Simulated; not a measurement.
## Decaying states in the gap of KLiMgF4

Wanted: the relaxed cell of KLiMgF4, its band edges and its decay constants. It is built by putting Li for part of the K in the K2MgF4 structure of space group I4/mmm, with the volume rescaled by atomic radii. The parent structure comes from the Materials Project.

Method: PBE DFT, plane waves, PAW files, in the first sound run; inputs show where later runs differ.

The structure was built from a prototype and need not be the compound's stable phase.

**1. Set-up**

Symmetry: I4mm, No. 107, tetragonal system. The conventional cell has a = 3.692 Å, b = 3.692 Å, c = 12.252 Å, α = 90.00°, β = 90.00°, γ = 90.00°. Nearest to Li lie 1 F at 2.45 Å. Nearest to K lie 9 F at 2.45 to 2.61 Å. Mg has 6 F at 1.85 to 1.87 Å nearest. Nearest to F lie 2 Mg at 1.85 Å and 2 K at 2.58 Å and 2 Li at 2.58 Å. Nearest to F lie 1 Mg at 1.87 Å and 1 Li at 2.45 Å and 4 K at 2.61 Å. F has 1 Mg at 1.87 Å and 1 K at 2.45 Å nearest. It derives from K2MgF4. Li for part of the K in the K2MgF4 structure of space group I4/mmm. Farther neighbours and most contacts between anions are not listed.

**2. Relaxing the new crystal**

The substituted atoms don't fit the parent's cell, so cell and atoms relax together. A small smearing keeps the run stable in case the gap closes on the way.

input.yaml reads:

```yaml
crystal:
  lattice:
    - [-1.8459704117, 1.8459704117, 6.1260549683]
    - [1.8459704117, -1.8459704117, 6.1260549683]
    - [1.8459704117, 1.8459704117, -6.1260549683]
  atoms:
    - { symbol: Li, position: [0.6476623, 0.6476623, 0.0] }
    - { symbol: K, position: [0.3523377, 0.3523377, 0.0] }
    - { symbol: Mg, position: [0.0, 0.0, 0.0] }
    - { symbol: F, position: [0.5, 0.0, 0.5] }
    - { symbol: F, position: [0.0, 0.5, 0.5] }
    - { symbol: F, position: [0.84752808, 0.84752808, 0.0] }
    - { symbol: F, position: [0.15247192, 0.15247192, 0.0] }
kpoints:
  mp_grid: { grid: [8, 8, 8] }
scf:
  occupations: { method: gaussian, width: 0.03 }
hamiltonian:
  xc: pbe
output:
  forces: true
  stress: true
relax:
  f_tol: 0.02
  max_steps: 60
  cell: {}
```

Command:

```bash
$ dft run input.yaml --threads 2 --pin off --max-ram 4096MiB --backend cpu --events-out ev --progress --plain --runs-dir out
```

Numbers of over 12 decimals in the logs are rounded to 6 here.

What it wrote:

```text
basis.fft_grid_basis auto: the FFT boxes are laid along the combinations [[1, 0, 1], [0, 1, 1], [0, 0, 1]] of the cell's own vectors, 3.692, 3.692 and 6.659 Å long. The dense box has 25×25×45 points. Along the cell's own vectors, as sized, it would have 45×45×45, 3.24 times as many. Of the 8 symmetry operations that the crystal satisfies within crystal.symmetry.tolerance (time reversal apart; of a slab, those that ke [...]
Engine: dft, x86_64-unknown-linux-gnu
Pseudopotentials: kind: paw
Pseudopotential: Li, paw, valence charge 3, recommended cutoff 420 eV (normal), Li.paw
Pseudopotential: K, paw, valence charge 9, recommended cutoff 420 eV (normal), K.paw
Pseudopotential: Mg, paw, valence charge 10, recommended cutoff 420 eV (normal), Mg.paw
Pseudopotential: F, paw, valence charge 7, recommended cutoff 420 eV (normal), F.paw
Functional definition: PBE
  parameter kappa = 0.804
  parameter beta = 0.066725
  exchange = pbe_x(kappa = kappa, mu = beta*pi^2/3)
  correlation = pbe_c(beta = beta)
Crystal: 7 atoms, lattice volume = 83.501 Å³
Basis set: ecut = 420 eV, 1649 PW (Γ), FFT grids on a1+a3, a2+a3, a3, exchange–correlation on 50×50×90 points (8 copies of the dense FFT grid, shifted against one another)
Bands: 32, of which v1, the nominal top of the filled ones, is band 25 counted from 1 (24 counted from 0)
Symmetry: 8 space group operations
Space group: I4mm (ITA 107), of the structure as read, at distance tolerance 4.4e-5 Å
k-points: 59 of 512 (time reversal used)
Non-local potential: Li, projectors of the file, l = 0: 3, l = 1: 2, l = 2: 1
Non-local potential: K, projectors of the file, l = 0: 3, l = 1: 2, l = 2: 2
Non-local potential: Mg, projectors of the file, l = 0: 3, l = 1: 2, l = 2: 1
Non-local potential: F, projectors of the file, l = 0: 2, l = 1: 2, l = 2: 1
PAW form: soft (Blöchl's): semilocal exchange-correlation on the pseudo side does not see the compensation charge
PAW one-centre angular grid: Li, 110 points (default); XC on 64 Gauss nodes
PAW one-centre angular grid: K, 110 points (default); XC on 64 Gauss nodes
PAW one-centre angular grid: Mg, 110 points (default); XC on 64 Gauss nodes
PAW one-centre angular grid: F, 110 points (default); XC on 64 Gauss nodes
Initial density: superposition of atomic densities (neutral atoms: chi_scale 0, normalization atom), corrected by the library's trained network
Initial wavefunctions: pseudopotential atomic-orbital guess
Functional: x = pbe(κ = 0.804, μ = 0.219515), c = pbe(β = 0.066725)
SCF iter   1: F=—  HF=-6908.810754 eV  |F-HF|=—  |Δ(HF+E_count)|=         —  Δρ=1.38e-3  dr2=1.13e-3  ethr=1.77e-3  ⟨swp⟩=7.0  Hψ=9176  notcnv=0  defer=9
preconditioner: auto → Resta (q_TF=auto, 2.505 Å⁻¹)  ε∞=2.9  [insulator: Δε(μ)=6.561 eV  Ē_g=18.696 eV  σ=0.030 eV  W_gap=1.00  n_scr=24 (ndim 8)  ℏωp=25.7 eV  f_vac=0.141  D(μ)=0.00/eV (n_scr^D=0)  ε∞_Penn≈2.9]
SCF iter   2: F=—  HF=-6908.810035 eV  |F-HF|=—  |Δ(HF+E_count)|=   7.19e-4  Δρ=7.08e-4  dr2=2.23e-4  ethr=2.26e-6  ⟨swp⟩=2.6  Hψ=3840  notcnv=0  defer=75
SCF iter   3: F=—  HF=-6908.810055 eV  |F-HF|=—  |Δ(HF+E_count)|=   1.94e-5  Δρ=2.92e-4  dr2=5.74e-5  ethr=4.45e-7  ⟨swp⟩=3.0  Hψ=3397  notcnv=0  defer=75
SCF iter   4: F=—  HF=-6908.809813 eV  |F-HF|=—  |Δ(HF+E_count)|=   2.41e-4  Δρ=8.31e-5  dr2=4.54e-6  ethr=1.15e-7  ⟨swp⟩=2.0  Hψ=3234  notcnv=0  defer=75
SCF iter   5: F=—  HF=-6908.809813 eV  |F-HF|=—  |Δ(HF+E_count)|=   3.66e-8  Δρ=3.53e-5  dr2=8.75e-7  ethr=9.07e-9  ⟨swp⟩=2.0  Hψ=3234  notcnv=0  defer=75
SCF iter   6: F=—  HF=-6908.809814 eV  |F-HF|=—  |Δ(HF+E_count)|=   1.48e-7  Δρ=1.39e-5  dr2=1.07e-7  ethr=1.75e-9  ⟨swp⟩=2.0  Hψ=2725  notcnv=0  defer=75
SCF iter   7: F=-6908.809814 eV  HF=-6908.809814 eV  |F-HF|=8.00e-10  |Δ(HF+E_count)|=   1.18e-9  Δρ=5.37e-6  dr2=1.72e-8  ethr=2.00e-10  ⟨swp⟩=4.0  Hψ=6195  notcnv=0
SCF 1 converged in 7 iterations: F = -6908.809814 eV  dr2 = 1.72e-8
  greatest PAW one-centre occupation: 1.000 electrons in one spin orbital (limit 2), on the Mg atom at site 2 (counted from 0), in its partial waves of l = 1
relax step   1: F+E_penalty+E_count = -6908.80981351 eV  Δ(F+E_penalty+E_count) = +0.000e0 eV  max|allowed force component| = 2.230e0 eV/Å  Δτ_max = 0.0000 Å  P = +14.983 GPa  Ω = 83.501 Å³  (7 SCF iters, dr2 threshold 1.00e-7 eV, accepted)
Crystal: 7 atoms, lattice volume = 88.775 Å³
Basis set: ecut = 420 eV, 1737 PW (Γ), FFT grids on a1+a3, a2+a3, a3, exchange–correlation on 50×50×90 points (8 copies of the dense FFT grid, shifted against one another)
Initial density: handed on by an earlier stage of this run
Initial wavefunctions: those handed on with the density
iter 1 solved again at ethr=7.59e-5 eV; its pass at ethr=3.10e-3 eV (dr2=3.79e-2 eV) is discarded
SCF iter   1: F=—  HF=-6909.300048 eV  |F-HF|=—  |Δ(HF+E_count)|=         —  Δρ=6.99e-3  dr2=3.74e-2  ethr=7.59e-5  ⟨swp⟩=2.7  Hψ=10926  notcnv=0
preconditioner: auto → Resta (q_TF=auto, 2.479 Å⁻¹)  ε∞=2.8  [insulator: Δε(μ)=6.337 eV  Ē_g=18.355 eV  σ=0.030 eV  W_gap=1.00  n_scr=24 (ndim 8)  ℏωp=24.9 eV  f_vac=0.158  D(μ)=0.00/eV (n_scr^D=0)  ε∞_Penn≈2.8]
SCF iter   2: F=—  HF=-6909.289812 eV  |F-HF|=—  |Δ(HF+E_count)|=   1.02e-2  Δρ=3.35e-3  dr2=9.04e-3  ethr=7.47e-5  ⟨swp⟩=2.8  Hψ=3693  notcnv=0
SCF iter   3: F=—  HF=-6909.287558 eV  |F-HF|=—  |Δ(HF+E_count)|=   2.25e-3  Δρ=1.59e-3  dr2=2.09e-3  ethr=1.81e-5  ⟨swp⟩=2.2  Hψ=3291  notcnv=0  defer=4
SCF iter   4: F=—  HF=-6909.287062 eV  |F-HF|=—  |Δ(HF+E_count)|=   4.96e-4  Δρ=3.89e-4  dr2=1.42e-4  ethr=4.19e-6  ⟨swp⟩=2.0  Hψ=3144  notcnv=0  defer=4
SCF iter   5: F=—  HF=-6909.286922 eV  |F-HF|=—  |Δ(HF+E_count)|=   1.41e-4  Δρ=1.71e-4  dr2=1.48e-5  ethr=2.84e-7  ⟨swp⟩=2.0  Hψ=3013  notcnv=0  defer=4
SCF iter   6: F=—  HF=-6909.286926 eV  |F-HF|=—  |Δ(HF+E_count)|=   4.76e-6  Δρ=7.27e-5  dr2=3.93e-6  ethr=2.97e-8  ⟨swp⟩=2.0  Hψ=3025  notcnv=0  defer=4
SCF iter   7: F=-6909.286927 eV  HF=-6909.286927 eV  |F-HF|=1.50e-7  |Δ(HF+E_count)|=   7.18e-7  Δρ=1.30e-5  dr2=1.44e-7  ethr=1.40e-9  ⟨swp⟩=3.0  Hψ=7431  notcnv=0
SCF 2 converged in 7 iterations: F = -6909.286927 eV  dr2 = 1.44e-7
  greatest PAW one-centre occupation: 1.000 electrons in one spin orbital (limit 2), on the Mg atom at site 2 (counted from 0), in its partial waves of l = 0
relax step   2: F+E_penalty+E_count = -6909.28692726 eV  Δ(F+E_penalty+E_count) = -4.771e-1 eV  max|allowed force component| = 1.283e0 eV/Å  Δτ_max = 0.0507 Å  P = +7.380 GPa  Ω = 88.775 Å³  energy of the carried Pulay correction = -1.797e-2 eV  (7 SCF iters, dr2 threshold 7.00e-7 eV, accepted)
Crystal: 7 atoms, lattice volume = 93.745 Å³
[...]
relax step  12: F+E_penalty+E_count = -6909.61727272 eV  Δ(F+E_penalty+E_count) = -2.007e-3 eV  max|allowed force component| = 5.761e-2 eV/Å  Δτ_max = 0.0144 Å  P = +0.114 GPa  Ω = 94.660 Å³  energy of the carried Pulay correction = -3.677e-2 eV  (5 SCF iters, dr2 threshold 3.71e-7 eV, accepted)
relax step  13: F+E_penalty+E_count = -6909.61718488 eV  Δ(F+E_penalty+E_count) = +8.784e-5 eV  max|allowed force component| = 3.876e-2 eV/Å  Δτ_max = 0.0125 Å  P = -0.062 GPa  Ω = 95.024 Å³  energy of the carried Pulay correction = -3.789e-2 eV  (6 SCF iters, dr2 threshold 2.83e-7 eV, accepted)
relax step  14: F+E_penalty+E_count = -6909.61772819 eV  Δ(F+E_penalty+E_count) = -5.433e-4 eV  max|allowed force component| = 2.810e-2 eV/Å  Δτ_max = 0.0096 Å  P = +0.078 GPa  Ω = 94.958 Å³  energy of the carried Pulay correction = -3.769e-2 eV  (7 SCF iters, dr2 threshold 9.39e-8 eV, accepted)
relax step  15: F+E_penalty+E_count = -6909.61703008 eV  Δ(F+E_penalty+E_count) = +6.981e-4 eV  max|allowed force component| = 5.705e-2 eV/Å  Δτ_max = 0.0064 Å  P = -0.108 GPa  Ω = 95.131 Å³  energy of the carried Pulay correction = -3.822e-2 eV  (5 SCF iters, dr2 threshold 9.14e-8 eV, rejected (line search))
relax step  16: F+E_penalty+E_count = -6909.61771506 eV  Δ(F+E_penalty+E_count) = +1.313e-5 eV  max|allowed force component| = 3.829e-3 eV/Å  Δτ_max = 0.0045 Å  P = +0.006 GPa  Ω = 94.999 Å³  energy of the carried Pulay correction = -3.781e-2 eV  (8 SCF iters, accepted)
relax step  17: F+E_penalty+E_count = -6909.71183188 eV  Δ(F+E_penalty+E_count) = -9.412e-2 eV  max|allowed force component| = 4.076e-3 eV/Å  Δτ_max = 0.0000 Å  P = +1.686 GPa  Ω = 94.999 Å³  stress off target by 1.96e0 GPa  SCF on the basis re-selected at this cell (its energy is not comparable with the rows above)  (8 SCF iters)
relax step  18: F+E_penalty+E_count = -6909.71561102 eV  Δ(F+E_penalty+E_count) = -3.779e-3 eV  max|allowed force component| = 9.661e-2 eV/Å  Δτ_max = 0.0346 Å  P = -0.151 GPa  Ω = 98.242 Å³  energy of the carried Pulay correction = -1.139e-2 eV  (7 SCF iters, dr2 threshold 7.00e-7 eV, accepted)
relax step  19: F+E_penalty+E_count = -6909.71879816 eV  Δ(F+E_penalty+E_count) = -3.187e-3 eV  max|allowed force component| = 4.582e-2 eV/Å  Δτ_max = 0.0200 Å  P = +0.049 GPa  Ω = 97.867 Å³  energy of the carried Pulay correction = -9.886e-3 eV  (5 SCF iters, dr2 threshold 5.83e-7 eV, accepted)
relax step  20: F+E_penalty+E_count = -6909.71863571 eV  Δ(F+E_penalty+E_count) = +1.625e-4 eV  max|allowed force component| = 4.030e-3 eV/Å  Δτ_max = 0.0026 Å  P = -0.003 GPa  Ω = 97.933 Å³  energy of the carried Pulay correction = -1.015e-2 eV  (4 SCF iters, dr2 threshold 1.31e-7 eV, accepted)
relax step  21: F+E_penalty+E_count = -6909.72960779 eV  Δ(F+E_penalty+E_count) = -1.097e-2 eV  max|allowed force component| = 4.160e-3 eV/Å  Δτ_max = 0.0000 Å  P = +0.061 GPa  Ω = 97.933 Å³  stress off target by 1.01e-1 GPa  SCF on the basis re-selected at this cell (its energy is not comparable with the rows above)  (7 SCF iters)
relax step  22: F+E_penalty+E_count = -6909.72931583 eV  Δ(F+E_penalty+E_count) = +2.920e-4 eV  max|allowed force component| = 5.577e-3 eV/Å  Δτ_max = 0.0023 Å  P = -0.003 GPa  Ω = 98.058 Å³  energy of the carried Pulay correction = -3.676e-4 eV  (5 SCF iters, dr2 threshold 2.53e-8 eV, accepted)
iter 1 solved again at ethr=1.03e-7 eV; its pass at ethr=3.10e-3 eV (dr2=5.13e-5 eV) is discarded
SCF iter   1: F=—  HF=-6909.729724 eV  |F-HF|=—  |Δ(HF+E_count)|=         —  Δρ=1.98e-5  dr2=1.01e-7  ethr=1.03e-7  ⟨swp⟩=3.2  Hψ=14362  notcnv=0
preconditioner: auto → Resta (q_TF=auto, 2.439 Å⁻¹)  ε∞=2.8  [insulator: Δε(μ)=6.109 eV  Ē_g=17.872 eV  σ=0.030 eV  W_gap=1.00  n_scr=24 (ndim 8)  ℏωp=23.7 eV  f_vac=0.172  D(μ)=0.00/eV (n_scr^D=0)  ε∞_Penn≈2.8]
SCF iter   2: F=—  HF=-6909.729649 eV  |F-HF|=—  |Δ(HF+E_count)|=   7.52e-5  Δρ=9.78e-6  dr2=3.73e-8  ethr=2.01e-10  ⟨swp⟩=3.0  Hψ=4557  notcnv=0
SCF iter   3: F=—  HF=-6909.729649 eV  |F-HF|=—  |Δ(HF+E_count)|=   1.91e-8  Δρ=5.20e-6  dr2=9.88e-9  ethr=7.46e-11  ⟨swp⟩=2.0  Hψ=2831  notcnv=0
SCF iter   4: F=—  HF=-6909.729649 eV  |F-HF|=—  |Δ(HF+E_count)|=   1.24e-8  Δρ=1.57e-6  dr2=1.90e-9  ethr=1.98e-11  ⟨swp⟩=2.0  Hψ=2832  notcnv=0
SCF iter   5: F=—  HF=-6909.729649 eV  |F-HF|=—  |Δ(HF+E_count)|=  3.27e-11  Δρ=5.32e-7  dr2=2.00e-10  ethr=3.80e-12  ⟨swp⟩=2.0  Hψ=2831  notcnv=0
SCF iter   6: F=—  HF=-6909.729649 eV  |F-HF|=—  |Δ(HF+E_count)|=  1.69e-10  Δρ=3.63e-7  dr2=7.89e-11  ethr=1.00e-12  ⟨swp⟩=4.0  Hψ=6234  notcnv=0
SCF iter   7: F=-6909.729649 eV  HF=-6909.729649 eV  |F-HF|=2.73e-12  |Δ(HF+E_count)|=  5.46e-12  Δρ=6.99e-8  dr2=2.32e-12  ethr=1.00e-12  ⟨swp⟩=4.0  Hψ=6159  notcnv=0
SCF 23 converged in 7 iterations: F = -6909.729649 eV  dr2 = 2.32e-12
relax step  23: F+E_penalty+E_count = -6909.72964875 eV  Δ(F+E_penalty+E_count) = -3.329e-4 eV  max|allowed force component| = 5.593e-3 eV/Å  Δτ_max = 0.0000 Å  P = -0.001 GPa  Ω = 98.058 Å³  stress off target by 1.66e-2 GPa  SCF on the basis re-selected at this cell (its energy is not comparable with the rows above)  (7 SCF iters)
basis re-selected at this cell: Δ(F+E_penalty+E_count) = -3.329e-4 eV, ΔP = +0.002 GPa vs the last step (what re-selecting the basis moved, of the pressure what is left beyond the Pulay correction that the steps carried, after the strain that the cell walked since its last selection, with what the two solves' SCF thresholds leave and, on support functions, any second-order correction that the steps lacked; it is no m [...]
SCF converged after 7 iterations
Free energy (F): -6909.729649 eV
Harris-Foulkes:  -6909.729649 eV  (|F-HF|=2.73e-12)
Internal energy: -6909.729649 eV  (E = F + TS)
E sigma→0 (E₀):  -6909.729649 eV
Fermi energy:    3.894038 eV
--- Per-component energies (eV) ---
  E_band       = -698.490905
  E_kinetic    = 1183.299583
  E_local      = -5211.222523  (includes V_loc(G=0)·N_el)
  E_nonlocal   = 367.823868
  E_hartree    = 1962.569344
  E_xc         = -497.776983
  E_vxc        = -629.922614  (∫ρ·V_xc dr)
  E_paw        = -1897.410949  (= ΣΔE_a)
  E_vpaw       = -333.616143  (= ΣTr[D̂ρ^β])
  E_aug_tail   = 0.008244  (compensation charges beyond the density's cutoff)
  E_ewald      = -2817.020233
  E_smearing   = -0.000000  (= −TS)
  E_closure    = -0.000000  (closes the sum)
  Σ components = -6909.729649   (vs F -6909.729649, Δ=0.00e0)
--- Forces (eV/Å), atoms counted from 1 ---
  atom   1  Li     0.00000000     0.00000000     0.00041868
  atom   2  K     -0.00000000     0.00000000    -0.00409643
  atom   3  Mg    -0.00000000    -0.00000000    -0.00559428
  atom   4  F     -0.00000000    -0.00000000     0.00279537
  atom   5  F      0.00000000    -0.00000000     0.00279537
  atom   6  F      0.00000000     0.00000000     0.00183804
  atom   7  F      0.00000000     0.00000000     0.00183380
  max |Σ_I F_I| component: 9.45e-6 eV/Å
--- Stress (GPa, compression-positive) ---
        0.007499       0.000000      -0.000000
        0.000000       0.007499      -0.000000
       -0.000000       0.000000      -0.016619
  P = ⅓ Tr σ = -0.0005 GPa (-0.005 kbar)
--- Relaxed structure (20 steps of the walk, 18 accepted, 3 SCFs on fresh bases) ---
  F+E_penalty+E_count = -6909.72964875 eV   max|allowed force component| = 5.593e-3 eV/Å   (the final SCF, on the basis selected at the relaxed cell)
  cell:  # Å, volume = 98.0584 Å³
    - [-1.980443, 1.980443, 6.250287]
    - [1.980443, -1.980443, 6.250287]
    - [1.980443, 1.980443, -6.250287]
  atoms:
    - { symbol: Li, position: [0.673617, 0.673617, 0] }
    - { symbol: K, position: [0.352123, 0.352123, 0] }
    - { symbol: Mg, position: [0.00200875, 0.00200875, 0] }
    - { symbol: F, position: [0.497082, -0.00291801, 0.5] }
    - { symbol: F, position: [-0.00291801, 0.497082, 0.5] }
    - { symbol: F, position: [0.820836, 0.820836, 0] }
    - { symbol: F, position: [0.157252, 0.157252, 0] }
```

Elapsed: 72 s, on 2 threads of Intel Xeon 6975P-C (Granite Rapids), shared host; peak memory 0.51 GiB.

Relaxation path (22 of 23):

| step | energy less that of the first step (eV) | largest force component (eV/Å) | pressure (GPa) | volume (Å³) |
| --- | --- | --- | --- | --- |
| 1 | 0.0000 | 2.2298 | 14.98 | 83.50 |
| 2 | -0.4771 | 1.2834 | 7.38 | 88.77 |
| 3 | -0.6861 | 0.3254 | 1.05 | 93.74 |
| 4 | -0.6928 | 0.1676 | -0.46 | 95.69 |
| 5 | -0.7004 | 0.0753 | -0.07 | 95.00 |
| 6 | -0.7015 | 0.0570 | 0.03 | 94.81 |
| 7 | -0.7052 | 0.0835 | 0.29 | 94.25 |
| 8 | -0.7348 | 0.2651 | 2.66 | 90.59 |
| 9 | -0.8026 | 0.1266 | -0.25 | 95.04 |
| 10 | -0.4963 | 2.7276 | 3.76 | 93.29 |
| 11 | -0.8055 | 0.0770 | -0.02 | 94.73 |
| 13 | -0.8074 | 0.0388 | -0.06 | 95.02 |
| 14 | -0.8079 | 0.0281 | 0.08 | 94.96 |
| 15 | -0.8072 | 0.0570 | -0.11 | 95.13 |
| 16 | -0.8079 | 0.0038 | 0.01 | 95.00 |
| 17* | -0.9020 | 0.0041 | 1.69 | 95.00 |
| 18 | -0.9058 | 0.0966 | -0.15 | 98.24 |
| 19 | -0.9090 | 0.0458 | 0.05 | 97.87 |
| 20 | -0.9088 | 0.0040 | 0.00 | 97.93 |
| 21* | -0.9198 | 0.0042 | 0.06 | 97.93 |
| 22 | -0.9195 | 0.0056 | 0.00 | 98.06 |
| 23* | -0.9198 | 0.0056 | 0.00 | 98.06 |

Relaxation steps marked * repeat the geometry before them on a plane-wave basis chosen anew for their cell, so energy and pressure can jump there. Other such steps can lie between the rows shown. Relaxation steps 10, 15 were tried and not accepted.

Forces are held to the 8 operations that the run works with; a distortion that breaks them can't arise in this run.

| conventional cell, symmetrised | before | after | change |
| --- | --- | --- | --- |
| a (Å) | 3.692 | 3.961 | +7.3 % |
| b (Å) | 3.692 | 3.961 | +7.3 % |
| c (Å) | 12.252 | 12.501 | +2.0 % |
| volume (Å³/atom) | 11.93 | 14.01 | +17.4 % |

The atoms that moved most (Å, as changes of fractional coordinates times the final cell):

| atom | dx | dy | dz | length |
| --- | --- | --- | --- | --- |
| F6 | 0.000 | 0.000 | -0.334 | 0.334 |
| Li1 | 0.000 | 0.000 | 0.324 | 0.324 |
| F7 | 0.000 | 0.000 | 0.060 | 0.060 |
| F4 | 0.000 | 0.000 | -0.036 | 0.036 |
| F5 | 0.000 | 0.000 | -0.036 | 0.036 |
| Mg3 | 0.000 | 0.000 | 0.025 | 0.025 |

This step gave:

```yaml
free_energy: -6909.7296 eV
fermi_energy: 3.894 eV
pressure: -5.40e-4 GPa
```

The largest force component on a free atom ends at 0.0056 eV/Å.

[end of part 1 of 4]

[Logs are printed without paths, hosts, clocks, repeated set-up lines and the standing remarks that a program may print on its own settings, such as how far it seeks lower states.]

[Hosts, paths, dates, database ids (printed as entryN), source tags and the programs' standing remarks are cut or masked in the printed files.]
